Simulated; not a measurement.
# Calculated records

## Structural relaxation of generalised stacking fault on (110) of a LiCl-LiBr solid solution (56 atoms)

The cell holds 56 atoms: 28 Li, 10 Br and 18 Cl. Cell: a = 7.448 Å, b = 5.266 Å, c = 26.313 Å, α = 90.0°, β = 86.6°, γ = 90.0°. It derives from LiCl and LiBr. rock-salt LiCl (a = 5.2663 A), cell with z along [110], 2 x 1 x 7 periods; the third cell vector is tilted by 0.417 of 1/2[1-10] and lengthened by 0.2 A, so the cell holds one fault; displaced by a Gaussian of 0.01 A; 10 of 28 Cl sites given to Br at random (lattice constant by Vegard's rule between LiCl and LiBr); then relaxed. The structure's axis is c.

```
method                                           : Kohn-Sham DFT, revPBE, PAW (set soft_2), plane waves
program                                          : unnamed code
settings of one run                              : cutoff 420 eV, 2×3×1 k-mesh, Fermi-Dirac occupations, smearing width 0.05 eV, threads 4, repeats 1×1×1
cost                                             : 3 runs, 9.6 min in all on 4 threads of Arm Neoverse N1, shared host (the runs of this entry)
notes                                            : The host structure and its lattice constant were typed by rule, without a check against the phase diagram.
energy change in the relaxation                  : -33.26 meV/atom
r.m.s. displacement                              : 0.465 Å
largest displacement                             : 0.848 Å
free energy per atom                             : -949.9595 eV/atom
density                                          : 2.63 g/cm³
pressure                                         : 1.896 GPa
r.m.s. force component                           : 0.00648 eV/Å
spacing of highest filled and lowest empty level : 5.344 eV
wall time of the 3 DFT runs                      : 9.6 min
```

Relaxation lowers the energy by 33.3 meV/atom and moves atoms by 0.47 Å r.m.s.; the r.m.s. force component goes from 0.47 to 0.0065 eV/Å, the pressure goes from 2.9 to 1.9 GPa, and the gap from 5.56 to 5.34 eV. By the final cutoffs 0 of 164 bonded pairs parted and 4 joined. Afterwards all atoms of each element have one and the same coordination, so bonds have reconnected across the defect, which no longer shows in the counts. Layers on the two sides of the fault moved in opposite directions along the plane, so much of the imposed slip has spread into a shear of the crystal. From the first step to the last the energy fell by 1.863 eV, and the largest move was 0.85 Å (Li29).

[Logs are printed without paths, hosts, clocks, repeated set-up lines and the standing remarks that a program may print on its own settings, such as how far it seeks lower states.]

[Hosts, paths, dates, database ids (printed as entryN), source tags and the programs' standing remarks are cut or masked in the printed files.]
